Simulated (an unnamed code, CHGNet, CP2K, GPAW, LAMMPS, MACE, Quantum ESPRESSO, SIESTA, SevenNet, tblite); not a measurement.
# Running glassy 73SiO2-27K2O (mol %) (90 atoms) with GPAW, part 2 of 2

Aim: run glassy 73SiO2-27K2O (mol %) (90 atoms) in GPAW and see how near its forces come to a plane-wave reference.

Program: GPAW 26.7.0; the method stands at each step. Banners, paths, timers and routine set-up lines are dropped from the logs unmarked, and long logs keep their key lines alone; longer cuts are marked.

So far. Step 3 (PBE, LCAO szp(dzp), h 0.18 Å): Against the first run (26 %), the force difference from the reference is 27 %, with 842 basis functions against 1266. Step 4 (LDA, LCAO dzp, h 0.18 Å): Against the first run (26 %), the force difference from the reference is 15 %; another functional landing nearer a PBE reference means that errors partly cancel.

### Step 5. PBE, LCAO dzp, h 0.15 Å

Method: Kohn-Sham DFT, PBE, PAW, atomic orbitals (dzp).

run.py reads:

```python
import numpy as np
from ase.io import read
from gpaw import GPAW, FermiDirac
from ase.parallel import parprint as print

atoms = read("structure.xyz")
atoms.calc = GPAW(
    mode="lcao",
    basis="dzp",
    h=0.15,
    xc="PBE",
    kpts={"size": (1, 1, 1), "gamma": True},
    occupations=FermiDirac(0.05),
    maxiter=200,
    symmetry={"point_group": False},
    txt="gpaw.txt",
)
energy = atoms.get_potential_energy(force_consistent=True)
forces = atoms.get_forces()
print(f"energy {energy:.6f} eV")
print("forces (eV/A)")
for i, (a, f) in enumerate(zip(atoms, forces)):
    print(f"{i:4d} {a.symbol:2s} {f[0]:10.5f} {f[1]:10.5f} {f[2]:10.5f}")
print(f"Fermi level {atoms.calc.get_fermi_level():.4f} eV")
for k in range(len(atoms.calc.get_ibz_k_points())):
    for s in range(atoms.calc.get_number_of_spins()):
        e = atoms.calc.get_eigenvalues(kpt=k, spin=s)
        n = np.searchsorted(e, atoms.calc.get_fermi_level())
        print(f"k {k} spin {s} levels about the Fermi level:", np.round(e[max(n - 6, 0):n], 4).tolist(), "|", np.round(e[n:n + 6], 4).tolist())
```

structure.xyz reads:

```xyz
90
Lattice="11.42927 0.00000 0.00000 0.00000 11.42927 0.00000 0.00000 0.00000 11.42927" Properties=species:S:1:pos:R:3 pbc="T T T"
[... 90 atom lines left out: the same atoms as in the first run ...]
```

The run is started by

```bash
$ OMP_NUM_THREADS=1 mpirun -np 2 gpaw python run.py > output.txt
```

Log:

```text
energy -567.611772 eV
forces (eV/A)
   0 Si   -0.31666   -0.98034    1.49893
   1 Si    0.37464    0.87050   -1.24590
   2 Si   -2.80028   -0.13956   -2.58225
   3 Si    0.45280   -3.87221    0.53088
   4 Si   -1.57447   -2.34361   -0.13698
   5 Si    1.75988    0.38521    0.75430
[...]
87 O     1.25824   -2.31778   -4.35663
  88 O     0.24603   -2.87171    0.92281
  89 O    -1.35141   -0.30297    1.80834
Fermi level 4.0421 eV
k 0 spin 0 levels about the Fermi level: [2.7934, 2.9616, 3.03, 3.1518, 3.5458, 3.81] | [4.274, 5.5035, 5.9683, 6.5144, 6.6452, 7.02]
```

gpaw.txt:

```text
Input parameters:
  mode=LCAO(),
  basis={'default': 'dzp'},
  h=0.15,
  kpts=MonkhorstPack(size=(1, 1, 1), gamma=True),
  maxiter=200,
  occupations=Occupations(name='fermi-dirac', width=0.05, fixmagmom=False),
[... lines left out ...]
  Fermi-Dirac:
[... lines left out ...]
convergence criteria:
- Maximum [total energy] change in last 3 cyles: 0.0005 eV / valence electron
[... lines left out ...]
Converged in 11 steps
[... lines left out ...]
  Free energy:    -567.611772
[... lines left out ...]
Fermi level: 4.042
[... lines left out ...]
|        ... |               |           |
|        264 |         2.254 |     2.000 |
|        265 |         2.702 |     2.000 |
[...]
|        279 |         7.506 |     0.000 |
|        ... |               |           |
|        330 |        11.175 |     0.000 |
Gap: 0.464 eV
Transition (v -> c):
  (s=0, k=0, n=271, [0.00, 0.00, 0.00]) -> (s=0, k=0, n=272, [0.00, 0.00, 0.00])
No difference between direct/indirect transitions
```

Hardware: 2 MPI ranks of Arm Neoverse V1, shared host.

Against the reference:

```
r.m.s. force component                           : 1.493 eV/Å
r.m.s. difference of force components            : 328.5 meV/Å
longest difference of force vectors              : 1314 meV/Å
force difference over r.m.s. force               : 26.17 %
slope of forces against the reference's          : 1.174
correlation of force components                  : 0.9864
gap (highest filled to lowest empty level) : 0.464 eV
gap difference                                   : -0.3584 eV
energy less the same-level run's                 : -46.16 meV/atom
r.m.s. force difference from the same-level run  : 20.75 meV/Å
```

This run lies far from the reference in forces at the same functional.

Against the first run (26 %), the force difference from the reference is 26 %: the change moves forces by 21 meV/Å r.m.s., so most of the difference comes from elsewhere.

### Step 6. A run with a doubtful setting

Edit run.py of step 5 so:

```diff
@@ -3,3 +3,2 @@
 from gpaw import GPAW, FermiDirac
-from ase.parallel import parprint as print
 
@@ -9,3 +8,3 @@
     basis="dzp",
-    h=0.15,
+    h=0.18,
     xc="PBE",
@@ -13,4 +12,5 @@
     occupations=FermiDirac(0.05),
-    maxiter=200,
+    maxiter=60,
     symmetry={"point_group": False},
+    nbands=136,
     txt="gpaw.txt",
```

structure.xyz is that of step 5.

The run is started by

```bash
$ OMP_NUM_THREADS=1 python run.py > output.txt
```

Log:

```text
ValueError: Too few bands!  Electrons: 544.0, bands: 136
```

gpaw.txt:

```text
Input parameters:
  mode=LCAO(),
  basis={'default': 'dzp'},
  h=0.18,
  kpts=MonkhorstPack(size=(1, 1, 1), gamma=True),
  maxiter=60,
  nbands=136,
  occupations=Occupations(name='fermi-dirac', width=0.05, fixmagmom=False),
  symmetry=Symmetry(point_group=False),
  xc=XC(name='PBE')
timing:  # [seconds]
```

The program stopped at the start. The fault in the input: too few bands (bands 136).

### Step 7. Side by side

Differences are against the plane-wave reference, forces as r.m.s. over components; share is that over the reference's r.m.s. force, slope the least-squares factor from reference forces to these. Total energies of different programs have different zeros and aren't compared.

```csv
run,"Δ force, r.m.s. (meV/Å)",share (%),slope,Δ gap (eV),cores
reference,-,-,-,-,4
"GPAW PBE, LCAO dzp, h 0.18 Å",331,26.4,1.176,-0.359,1
"GPAW PBE, LCAO szp(dzp), h 0.18 Å (coarse)",336,26.7,1.148,-0.501,1
"GPAW LDA, LCAO dzp, h 0.18 Å",193,15.4,1.105,-0.374,1
"GPAW PBE, LCAO dzp, h 0.15 Å",328,26.2,1.174,-0.358,2
```

Rows marked coarse were listed beforehand as settings not expected to be converged; some can still land near the reference.

Within one program, basis, potentials and functional, energies share a zero. Each run against its twin at the usual cutoff or grid and solver:

```csv
run,twin,Δ energy (meV/atom),"Δ force, r.m.s. (meV/Å)"
"GPAW PBE, LCAO dzp, h 0.15 Å","LCAO dzp, h 0.18 Å",-46.2,20.7
```

### Step 8. Summary of results

| Quantity | Value |
| --- | --- |
| nearest in forces | GPAW LDA, LCAO dzp, h 0.18 Å, 15 % |

In words: The PBE runs in local orbitals, coarse settings apart, differ by 26 % in each run; basis, grid and potentials can all enter. Rows with another functional or a dispersion term differ by 15 % (GPAW LDA, LCAO dzp, h 0.18 Å), which mixes the change of model with differences of basis and potentials. Runs with settings chosen to be coarse differ by 27 % (GPAW PBE, LCAO szp(dzp), h 0.18 Å), their programs' other errors included. GPAW PBE, LCAO dzp, h 0.18 Å stiffens the forces by a factor of 1.18 while following their directions (correlation 0.986); the slopes of the 4 GPAW runs lie between 1.11 and 1.18. At the same functional, gaps differ from the reference's 0.822 eV by between -0.50 and -0.36 eV. The quench rate of 50 K/ps is many orders above laboratory rates, so the cell is likely richer in defects and strain than a real sample. The network of bonds at the start is that of the classical potential that made the cell, and needn't be the one that DFT or experiment would give. The electronic-structure runs sample only Γ, in a cell whose shortest periodic width is 11 Å.

[Also dropped from logs without a mark: logging warnings of Python, and SIESTA's first energy breakdown and zero terms.]

[Logs are printed without paths, hosts, clocks, repeated set-up lines and the standing remarks that a program may print on its own settings, such as how far it seeks lower states.]

[Hosts, paths, dates, database ids (printed as entryN), source tags and the programs' standing remarks are cut or masked in the printed files.]

[This study's Quantum ESPRESSO runs used version 7.5.]
